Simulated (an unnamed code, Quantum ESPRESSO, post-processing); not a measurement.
# Thickness dependence of 1T-MgF2, part 3 of 7

Wanted: polarisability and band edges of 1T-MgF2, layer by layer.

Quantum ESPRESSO 7.5; plane-wave DFT, RPBE, GBRV ultrasoft pseudopotentials made under PBE; geometry by the unnamed code with PAW datasets.

So far. Step 3 (SCF with pw.x, 1 layer: no field): The run needed 9 iterations to bring the estimated error under 1e-09 Ry; the largest force on any atom, held or free, is 0.21 eV/Å. Step 6 (Electrostatic potential, 1 layer): The slope in the vacuum is 0.100 eV/Å for an applied 0.10 V/Å, as it should be.

## Step 7: Band structure, 1 layer: no field

A bands run reads the converged density and follows the path given under K_POINTS.

The input, n1.f0.bands.in:

```
&control
  prefix = 'n1.f0.bands'
  outdir = './out'
  pseudo_dir = './pseudo'
  calculation = 'bands'
  tefield = .true.
  dipfield = .true.
/
&system
  ibrav = 0
  nat = 3
  ntyp = 2
  ecutwfc = 40
  ecutrho = 200
  input_dft = 'rpbe'
  occupations = 'smearing'
  smearing = 'fd'
  degauss = 0.004
  edir = 3
  emaxpos = 0.97
  eopreg = 0.04
  eamp = 0.0
  nbnd = 16
/
&electrons
  conv_thr = 1e-07
  mixing_beta = 0.4
  electron_maxstep = 120
  mixing_mode = 'local-TF'
/
ATOMIC_SPECIES
  F   18.9984  f_pbe_v1.4.uspp.F.UPF
  Mg  24.3050  mg_pbe_v1.4.uspp.F.UPF
CELL_PARAMETERS angstrom
  3.10883528456947 0.00000000000000 -0.00000000000000
  -1.55441764228473 2.69233033261858 0.00000000000000
  -0.00000000000000 0.00000000000000 18.78885438200000
ATOMIC_POSITIONS crystal
  F   0.666666666667 0.333333333333 0.449821679783
  Mg  -0.000000000000 0.000000000000 0.499999971987
  F   0.333333333333 0.666666666667 0.550178348230
K_POINTS crystal_b
4
  0.0000000000 0.0000000000 0.0000000000 12
  0.5000000000 0.0000000000 0.0000000000 12
  0.3333333333 0.3333333333 0.0000000000 12
  0.0000000000 0.0000000000 0.0000000000 1
```

On the command line:

```sh
$ cp -r out/n1.f0.save out/n1.f0.bands.save
$ cp out/n1.f0.xml out/n1.f0.bands.xml
$ OMP_NUM_THREADS=1 mpirun -n 4 pw.x -nk 4 -in n1.f0.bands.in > n1.f0.bands.out
```

Output:

```text
[banner, memory and clock lines left out]
Program PWSCF v.7.5 starts

          URL

     Presently no symmetry can be used with electric field

     IMPORTANT: XC functional enforced from input :
     Exchange-correlation= RPBE
                           (   1   4  44   4   0   0   0)
     Any further DFT definition will be discarded
     Please, verify this is what you really want

     Atomic positions and unit cell read from directory:
     ./out/n1.f0.bands.save/

     G-vector sticks info

     bravais-lattice index     =            0
     lattice parameter (alat)  =       5.8748  a.u.
     unit-cell volume          =    1061.2628 (a.u.)^3
     number of atoms/cell      =            3
     number of atomic types    =            2
     number of electrons       =        24.00
     number of Kohn-Sham states=           16
     kinetic-energy cutoff     =      40.0000  Ry
     charge density cutoff     =     200.0000  Ry
     Exchange-correlation= RPBE
                           (   1   4  44   4   0   0   0)

     celldm(1)=   5.874847  celldm(2)=   0.000000  celldm(3)=   0.000000
     celldm(4)=   0.000000  celldm(5)=   0.000000  celldm(6)=   0.000000

     crystal axes: (cart. coord. in units of alat)
               a(1) = (   1.000000   0.000000  -0.000000 )
               a(2) = (  -0.500000   0.866025   0.000000 )
               a(3) = (  -0.000000   0.000000   6.043696 )

     reciprocal axes: (cart. coord. in units 2 pi/alat)
               b(1) = (  1.000000  0.577350  0.000000 )
               b(2) = ( -0.000000  1.154701 -0.000000 )
               b(3) = (  0.000000  0.000000  0.165462 )

     PseudoPot. # 1 for F  read from file:
     ./pseudo/f_pbe_v1.4.uspp.F.UPF
     Pseudo is Ultrasoft, Zval =  7.0
     Generated by new atomic code, or converted to UPF format
     Using radial grid of  799 points,  4 beta functions with:
                l(1) =   0
                l(2) =   0
                l(3) =   1
                l(4) =   1
     Q(r) pseudized with  8 coefficients,  rinner =    0.950   0.950   0.950

     PseudoPot. # 2 for Mg read from file:
     ./pseudo/mg_pbe_v1.4.uspp.F.UPF
     Pseudo is Ultrasoft, Zval = 10.0
     Generated by new atomic code, or converted to UPF format
     Using radial grid of  821 points,  7 beta functions with:
                l(1) =   0
                l(2) =   0
                l(3) =   0
                l(4) =   1
                l(5) =   1
                l(6) =   2
                l(7) =   2
     Q(r) pseudized with  8 coefficients,  rinner =    1.200   1.200   1.200
                                                       1.200   1.200

     atomic species   valence    mass     pseudopotential
     F                 7.00    18.99840     F ( 1.00)
     Mg               10.00    24.30500     Mg( 1.00)

     No symmetry found

   Cartesian axes

     site n.     atom                  positions (alat units)
         1        F      tau(   1) = (   0.5000000   0.2886751   2.7185853  )
         2        Mg     tau(   2) = (  -0.0000000   0.0000000   3.0218477  )
         3        F      tau(   3) = (  -0.0000000   0.5773503   3.3251105  )

     number of k points=    37  Fermi-Dirac smearing, width (Ry)=  0.0040
                       cart. coord. in units 2pi/alat
        k(    1) = (   0.0000000   0.0000000   0.0000000), wk =   0.0540541
        k(    2) = (   0.0416667   0.0240563   0.0000000), wk =   0.0540541
        k(    3) = (   0.0833333   0.0481125   0.0000000), wk =   0.0540541
        k(    4) = (   0.1250000   0.0721688   0.0000000), wk =   0.0540541
        k(    5) = (   0.1666667   0.0962250   0.0000000), wk =   0.0540541
        k(    6) = (   0.2083333   0.1202813   0.0000000), wk =   0.0540541
        k(    7) = (   0.2500000   0.1443376   0.0000000), wk =   0.0540541
        k(    8) = (   0.2916667   0.1683938   0.0000000), wk =   0.0540541
        k(    9) = (   0.3333333   0.1924501   0.0000000), wk =   0.0540541
        k(   10) = (   0.3750000   0.2165064   0.0000000), wk =   0.0540541
        k(   11) = (   0.4166667   0.2405626   0.0000000), wk =   0.0540541
        k(   12) = (   0.4583333   0.2646189   0.0000000), wk =   0.0540541
        k(   13) = (   0.5000000   0.2886751   0.0000000), wk =   0.0540541
        k(   14) = (   0.4861111   0.3127314   0.0000000), wk =   0.0540541
        k(   15) = (   0.4722222   0.3367877   0.0000000), wk =   0.0540541
        k(   16) = (   0.4583333   0.3608439   0.0000000), wk =   0.0540541
        k(   17) = (   0.4444444   0.3849002   0.0000000), wk =   0.0540541
        k(   18) = (   0.4305556   0.4089564   0.0000000), wk =   0.0540541
        k(   19) = (   0.4166667   0.4330127   0.0000000), wk =   0.0540541
        k(   20) = (   0.4027778   0.4570690   0.0000000), wk =   0.0540541
        k(   21) = (   0.3888889   0.4811252   0.0000000), wk =   0.0540541
        k(   22) = (   0.3750000   0.5051815   0.0000000), wk =   0.0540541
        k(   23) = (   0.3611111   0.5292377   0.0000000), wk =   0.0540541
        k(   24) = (   0.3472222   0.5532940   0.0000000), wk =   0.0540541
        k(   25) = (   0.3333333   0.5773503   0.0000000), wk =   0.0540541
        k(   26) = (   0.3055556   0.5292377   0.0000000), wk =   0.0540541
        k(   27) = (   0.2777778   0.4811252   0.0000000), wk =   0.0540541
        k(   28) = (   0.2500000   0.4330127   0.0000000), wk =   0.0540541
        k(   29) = (   0.2222222   0.3849002   0.0000000), wk =   0.0540541
        k(   30) = (   0.1944444   0.3367877   0.0000000), wk =   0.0540541
        k(   31) = (   0.1666667   0.2886751   0.0000000), wk =   0.0540541
        k(   32) = (   0.1388889   0.2405626   0.0000000), wk =   0.0540541
        k(   33) = (   0.1111111   0.1924501   0.0000000), wk =   0.0540541
        k(   34) = (   0.0833333   0.1443376   0.0000000), wk =   0.0540541
        k(   35) = (   0.0555556   0.0962250   0.0000000), wk =   0.0540541
        k(   36) = (   0.0277778   0.0481125   0.0000000), wk =   0.0540541
        k(   37) = (   0.0000000   0.0000000   0.0000000), wk =   0.0540541

     Dense  grid:    50661 G-vectors     FFT dimensions: (  27,  27, 160)

     Smooth grid:    36305 G-vectors     FFT dimensions: (  24,  24, 144)

     The potential is recalculated from file :
     ./out/n1.f0.bands.save/charge-density

     negative rho (up, down):  2.392E-04 0.000E+00

     Adding external electric field

     Computed dipole along edir(3) :
        Dipole               -0.0000 Ry au,         -0.0000 Debye
        Dipole field         -0.0000 Ry au,

        Potential amp.        0.0000 Ry
        Total length         34.0856 bohr

[...]
k = 0.0417 0.0241 0.0000 (  4497 PWs)   bands (ev):

   -78.2017 -44.9767 -44.9330 -44.9323 -27.3584 -26.5495  -9.0929  -8.2679
    -8.2309  -7.6184  -7.5953  -7.4108   0.4007   1.6725   2.2403   3.1562

          k = 0.0833 0.0481 0.0000 (  4471 PWs)   bands (ev):

   -78.2016 -44.9763 -44.9355 -44.9328 -27.3370 -26.5507  -9.0888  -8.3817
    -8.2490  -7.6907  -7.6041  -7.3566   0.5671   1.7756   2.3511   3.2661

          k = 0.1250 0.0722 0.0000 (  4488 PWs)   bands (ev):

   -78.2013 -44.9755 -44.9394 -44.9336 -27.3024 -26.5529  -9.0891  -8.5383
    -8.2775  -7.7913  -7.6184  -7.2965   0.8317   1.9468   2.5355   3.4482

          k = 0.1667 0.0962 0.0000 (  4504 PWs)   bands (ev):

   -78.2009 -44.9745 -44.9445 -44.9346 -27.2564 -26.5566  -9.1060  -8.7148
    -8.3140  -7.8939  -7.6374  -7.2470   1.1796   2.1853   2.7931   3.7011

          k = 0.2083 0.1203 0.0000 (  4500 PWs)   bands (ev):

   -78.2005 -44.9733 -44.9504 -44.9358 -27.2011 -26.5623  -9.1593  -8.8880
    -8.3555  -7.9719  -7.6598  -7.2164   1.5960   2.4899   3.1229   4.0231

          k = 0.2500 0.1443 0.0000 (  4518 PWs)   bands (ev):

   -78.2001 -44.9721 -44.9567 -44.9370 -27.1392 -26.5706  -9.2723  -9.0289
    -8.3992  -8.0073  -7.6844  -7.2077   2.0683   2.8593   3.5238   4.4124

          k = 0.2917 0.1684 0.0000 (  4534 PWs)   bands (ev):

   -78.1997 -44.9711 -44.9628 -44.9383 -27.0738 -26.5820  -9.4324  -9.1340
    -8.4419  -7.9973  -7.7094  -7.2208   2.5867   3.2915   3.9941   4.8669

          k = 0.3333 0.1925 0.0000 (  4542 PWs)   bands (ev):

   -78.1993 -44.9714 -44.9672 -44.9395 -27.0079 -26.5971  -9.5985  -9.2214
    -8.4810  -7.9511  -7.7329  -7.2539   3.1440   3.7834   4.5318   5.3839

          k = 0.3750 0.2165 0.0000 (  4538 PWs)   bands (ev):

   -78.1989 -44.9751 -44.9676 -44.9405 -26.9452 -26.6160  -9.7448  -9.2947
    -8.5139  -7.8816  -7.7532  -7.3039   3.7334   4.3298   5.1339   5.9576

          k = 0.4167 0.2406 0.0000 (  4550 PWs)   bands (ev):

   -78.1987 -44.9787 -44.9671 -44.9413 -26.8896 -26.6377  -9.8573  -9.3504
    -8.5389  -7.8017  -7.7689  -7.3653   4.3464   4.9197   5.7944   6.5326

          k = 0.4583 0.2646 0.0000 (  4552 PWs)   bands (ev):

   -78.1985 -44.9811 -44.9667 -44.9417 -26.8477 -26.6583  -9.9279  -9.3851
    -8.5544  -7.7788  -7.7275  -7.4266   4.9669   5.5162   6.3294   6.4859

          k = 0.5000 0.2887 0.0000 (  4564 PWs)   bands (ev):

   -78.1984 -44.9819 -44.9665 -44.9419 -26.8309 -26.6678  -9.9520  -9.3970
    -8.5597  -7.7822  -7.6920  -7.4576   5.4507   5.7061   6.1554   6.4097

          k = 0.4861 0.3127 0.0000 (  4562 PWs)   bands (ev):

   -78.1984 -44.9818 -44.9665 -44.9422 -26.8300 -26.6679  -9.9478  -9.3950
    -8.5711  -7.7949  -7.6840  -7.4547   5.4671   5.7151   6.1639   6.4224

          k = 0.4722 0.3368 0.0000 (  4558 PWs)   bands (ev):

   -78.1984 -44.9813 -44.9665 -44.9429 -26.8273 -26.6682  -9.9351  -9.3894
    -8.6043  -7.8258  -7.6669  -7.4466   5.5160   5.7416   6.1893   6.4607

          k = 0.4583 0.3608 0.0000 (  4556 PWs)   bands (ev):

   -78.1984 -44.9807 -44.9664 -44.9441 -26.8228 -26.6688  -9.9144  -9.3803
    -8.6568  -7.8667  -7.6476  -7.4351   5.5960   5.7844   6.2317   6.5240

          k = 0.4444 0.3849 0.0000 (  4552 PWs)   bands (ev):

   -78.1983 -44.9797 -44.9663 -44.9457 -26.8167 -26.6699  -9.8857  -9.3685
    -8.7248  -7.9142  -7.6282  -7.4223   5.7048   5.8413   6.2910   6.6117

          k = 0.4306 0.4090 0.0000 (  4562 PWs)   bands (ev):

   -78.1983 -44.9786 -44.9662 -44.9476 -26.8089 -26.6716  -9.8496  -9.3546
    -8.8045  -7.9659  -7.6086  -7.4105   5.8394   5.9101   6.3671   6.7218

          k = 0.4167 0.4330 0.0000 (  4566 PWs)   bands (ev):

   -78.1982 -44.9772 -44.9661 -44.9499 -26.7997 -26.6741  -9.8067  -9.3399
    -8.8916  -8.0194  -7.5887  -7.4015   5.9887   5.9954   6.4605   6.8511

          k = 0.4028 0.4571 0.0000 (  4574 PWs)   bands (ev):

   -78.1982 -44.9756 -44.9660 -44.9524 -26.7891 -26.6777  -9.7579  -9.3257
    -8.9824  -8.0719  -7.5682  -7.3965   6.0750   6.1672   6.5717   6.9931

          k = 0.3889 0.4811 0.0000 (  4568 PWs)   bands (ev):

   -78.1981 -44.9738 -44.9659 -44.9550 -26.7774 -26.6828  -9.7042  -9.3134
    -9.0730  -8.1202  -7.5468  -7.3964   6.1670   6.3476   6.7014   7.1344

          k = 0.3750 0.5052 0.0000 (  4560 PWs)   bands (ev):

   -78.1981 -44.9718 -44.9659 -44.9577 -26.7646 -26.6895  -9.6477  -9.3046
    -9.1591  -8.1614  -7.5245  -7.4018   6.2627   6.5285   6.8488   7.2456

          k = 0.3611 0.5292 0.0000 (  4556 PWs)   bands (ev):

   -78.1981 -44.9698 -44.9658 -44.9604 -26.7511 -26.6982  -9.5917  -9.3006
    -9.2352  -8.1927  -7.5013  -7.4129   6.3587   6.7037   7.0053   7.2735

          k = 0.3472 0.5533 0.0000 (  4536 PWs)   bands (ev):

   -78.1980 -44.9676 -44.9658 -44.9629 -26.7370 -26.7091  -9.5451  -9.3019
    -9.2913  -8.2120  -7.4772  -7.4298   6.4462   6.8712   7.1439   7.1834

          k = 0.3333 0.5774 0.0000 (  4530 PWs)   bands (ev):

   -78.1980 -44.9658 -44.9653 -44.9653 -26.7224 -26.7224  -9.5256  -9.3083
    -9.3083  -8.2185  -7.4523  -7.4523   6.4933   7.0285   7.0286   7.2060

          k = 0.3056 0.5292 0.0000 (  4554 PWs)   bands (ev):

   -78.1981 -44.9691 -44.9660 -44.9607 -26.7573 -26.6930  -9.5699  -9.3309
    -9.2207  -8.1947  -7.5128  -7.4009   6.1412   6.7835   7.0034   7.3760

          k = 0.2778 0.4811 0.0000 (  4550 PWs)   bands (ev):

   -78.1982 -44.9713 -44.9664 -44.9561 -26.8035 -26.6643  -9.6105  -9.3510
    -9.0837  -8.1332  -7.5900  -7.3488   5.4376   6.0211   6.9671   7.2721

          k = 0.2500 0.4330 0.0000 (  4546 PWs)   bands (ev):

   -78.1984 -44.9715 -44.9672 -44.9516 -26.8609 -26.6378  -9.6031  -9.3503
    -8.9449  -8.0505  -7.6776  -7.2987   4.6796   5.2347   6.0963   6.9026

          k = 0.2222 0.3849 0.0000 (  4560 PWs)   bands (ev):

   -78.1988 -44.9697 -44.9682 -44.9475 -26.9278 -26.6144  -9.5441  -9.3157
    -8.8165  -7.9608  -7.7667  -7.2540   3.9330   4.5019   5.2983   6.1363

          k = 0.1944 0.3368 0.0000 (  4546 PWs)   bands (ev):

   -78.1992 -44.9694 -44.9659 -44.9438 -27.0015 -26.5949  -9.4425  -9.2408
    -8.7029  -7.8740  -7.8458  -7.2190   3.2236   3.8429   4.5850   5.4453

          k = 0.1667 0.2887 0.0000 (  4538 PWs)   bands (ev):

   -78.1997 -44.9708 -44.9606 -44.9407 -27.0782 -26.5794  -9.3187  -9.1251
    -8.6020  -7.9021  -7.7963  -7.1989   2.5642   3.2653   3.9605   4.8390

          k = 0.1389 0.2406 0.0000 (  4516 PWs)   bands (ev):

   -78.2002 -44.9723 -44.9542 -44.9380 -27.1536 -26.5678  -9.2035  -8.9735
    -8.5045  -7.9225  -7.7306  -7.1987   1.9637   2.7726   3.4277   4.3210

          k = 0.1111 0.1925 0.0000 (  4508 PWs)   bands (ev):

   -78.2007 -44.9737 -44.9476 -44.9358 -27.2231 -26.5597  -9.1263  -8.7954
    -8.4049  -7.8962  -7.6782  -7.2225   1.4323   2.3668   2.9890   3.8931

          k = 0.0833 0.1443 0.0000 (  4478 PWs)   bands (ev):

   -78.2011 -44.9750 -44.9415 -44.9342 -27.2823 -26.5544  -9.0931  -8.6050
    -8.3184  -7.8199  -7.6386  -7.2707   0.9842   2.0493   2.6461   3.5570

          k = 0.0556 0.0962 0.0000 (  4486 PWs)   bands (ev):

   -78.2015 -44.9760 -44.9365 -44.9331 -27.3276 -26.5512  -9.0879  -8.4232
    -8.2620  -7.7151  -7.6116  -7.3375   0.6392   1.8213   2.4003   3.3148

          k = 0.0278 0.0481 0.0000 (  4489 PWs)   bands (ev):

   -78.2017 -44.9767 -44.9333 -44.9324 -27.3560 -26.5496  -9.0923  -8.2813
    -8.2333  -7.6265  -7.5966  -7.4037   0.4195   1.6840   2.2526   3.1684

          k = 0.0000 0.0000 0.0000 (  4469 PWs)   bands (ev):

   -78.2018 -44.9769 -44.9322 -44.9322 -27.3657 -26.5491  -9.0950  -8.2246
    -8.2246  -7.5922  -7.5922  -7.4336   0.3438   1.6381   2.2033   3.1194

     XML data file, pseudopotentials, collected wavefunctions

Note: The following floating-point exceptions are signalling: IEEE_UNDERFLOW_FLAG
Note: The following floating-point exceptions are signalling: IEEE_UNDERFLOW_FLAG
Note: The following floating-point exceptions are signalling: IEEE_UNDERFLOW_FLAG
Note: The following floating-point exceptions are signalling: IEEE_UNDERFLOW_FLAG
```

Read from the output:

```
dipole along the normal              : 0 e·Å
valence top, on the run's zero       : -7.199 eV
conduction bottom, on the run's zero : 0.3438 eV
gap by band count                    : 7.542 eV
```

Band numbers count within the set of bands kept for display. The electronic bands at the labelled points (eV, zero at the highest filled level of the SCF mesh; v1 is the highest filled band, c1 the lowest empty one):

```
  point     v4     v3     v2     v1
      Γ  -1.03  -0.39  -0.39  -0.23
halfway  -1.20  -0.81  -0.49  -0.01
      M  -1.36  -0.58  -0.49  -0.26
halfway  -1.69  -0.82  -0.39  -0.20
      K  -2.11  -1.02  -0.25  -0.25
halfway  -1.40  -0.70  -0.60   0.00
      Γ  -1.03  -0.39  -0.39  -0.23
```

The electronic bands as a text plot (rows in eV):

```
   -0.1 |    ************                     **************
   -0.2 | ***            ****    *******  ****              ****
   -0.3 |*                   ****     ******                    *
   -0.4 |********               ******      **            *******
   -0.5 |   *    ***************              ****    ****  **
   -0.6 |    **         *********                 ****    **
   -0.7 |      ***  ****         **             **  ******
   -0.9 |         **               **         **
   -1.0 |***                         *********                  *
   -1.1 | *******                                         ******
   -1.2 |   *    *****                                  **  **
   -1.3 |    **       *********                       **
   -1.4 |                      **                   **    **
   -1.5 |      **                **               **    **
   -1.7 |        *                 *            **
   -1.8 |         **                *         **      **
   -1.9 |********   **               *      **      **  *********
   -2.0 |        *    **              **  **      **  **
   -2.1 |         **    ***      *****************  **
   -2.2 |           **     ******                 **
   -2.4 |             **               *****  ****
   -2.5 |                            **     **
   -2.6 |               *          **
   -2.7 |                **********
         Γ                   M           K                      Γ
```

## Step 8: Polarisability from the dipole between 0 and 0.1 V/A, 1 layer

Numbers from this step:

* change of slope in the vacuum: 0.10000 eV/Å
* polarisability a cell: 1.355 Å³
* sheet polarisability 4πα/A: 2.034 Å

Change of the potential energy, second field less first against z:

```
z (Å)  change of the potential energy, second field less first (eV)
  0.0                                                        -0.419
  0.5                                                        -0.788
  1.0                                                        -0.738
  1.5                                                        -0.688
  2.0                                                        -0.638
  2.5                                                        -0.588
  3.0                                                        -0.538
  3.5                                                        -0.488
  4.0                                                        -0.438
  4.5                                                        -0.388
  5.0                                                        -0.338
  5.5                                                        -0.288
  6.0                                                        -0.238
  6.5                                                        -0.188
  7.0                                                        -0.140
  7.5                                                       -0.0964
  8.0                                                       -0.0631
  8.5                                                       -0.0393
  9.0                                                       -0.0183
  9.5                                                       0.00512
 10.0                                                        0.0271
 10.5                                                        0.0490
 11.0                                                        0.0756
 11.5                                                         0.114
 12.0                                                         0.161
 12.5                                                         0.209
 13.0                                                         0.259
 13.5                                                         0.309
 14.0                                                         0.359
 14.5                                                         0.409
 15.0                                                         0.459
 15.5                                                         0.509
 16.0                                                         0.559
 16.5                                                         0.609
 17.0                                                         0.659
 17.5                                                         0.709
 18.0                                                         0.759
 18.5                                                         0.196
```

(Part 3 of 7 ends here.)

[Logs are printed without paths, hosts, clocks, repeated set-up lines and the standing remarks that a program may print on its own settings, such as how far it seeks lower states.]

[Hosts, paths, dates, database ids (printed as entryN), source tags and the programs' standing remarks are cut or masked in the printed files.]

[Maps of the electrostatic potential energy from the unnamed code leave out the sawtooth potential of an applied field or a dipole correction, so their vacuum need not be flat; planar profiles and work functions include it.]
